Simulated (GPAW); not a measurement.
Entries from a set of simulations; values are calculated unless marked as measured. Some values are withheld and marked by numbers in brackets.

Screening of a field by C/Pt(100). The cell holds 5 atoms: 4 Pt and 1 C. Cell: a = 2.772 Å, b = 2.772 Å, c = 24.688 Å, α = 90.0°, β = 90.0°, γ = 90.0°. Vacuum lies along c. The calculation used GPAW, PAW setups; slab in vacuum (and 2 further levels or steps) in GPAW 26.7.0, with mode pw, cutoff 500 eV, PBE, k mesh (11, 11), fermi-dirac smearing, smearing width 0.1 eV, nbands 160, dipole on, probe 6.8 Å in one of its runs. The work function, upper and lower face is 6.050 and 5.675 eV, the dipole along the normal is -0.0159 e Å and the induced dipole per field is [1]. The out-of-plane polarisability per area, α/(ε0 A) is 9.51 Å. It took 9 runs, 1.8 h in all on 1 thread of Arm Neoverse V1, shared host (the runs of this entry). The in-plane lattice was kept as typed, which isn't the functional's own and leaves some strain; spin-orbit coupling and temperature are left out.

```xyz
5
Lattice="2.7719 0.0000 0.0000 0.0000 2.7719 0.0000 0.0000 0.0000 24.6880" Properties=species:S:1:pos:R:3
Pt    1.3859    1.3859    9.0000
Pt    0.0000    0.0000   10.9600
Pt    1.3859    1.3859   12.9790
Pt    0.0000    0.0000   15.1565
C     1.3859    1.3859   16.0077
```

Fill in the bracketed values.

[1] induced dipole per field (C/Pt(100)): 0.404 e Å per V/Å. The field induces 0.404 e Å per V/Å, a polarisable thickness α/(ε0 A) of 9.51 Å beside 7.01 Å between the outermost nuclei. A perfect conductor would give the distance between its two image planes; a dielectric of thickness t gives t(1 - 1/ε).

[Logs are printed without paths, hosts, clocks, repeated set-up lines and the standing remarks that a program may print on its own settings, such as how far it seeks lower states.]

[Hosts, paths, dates, database ids (printed as entryN), source tags and the programs' standing remarks are cut or masked in the printed files.]
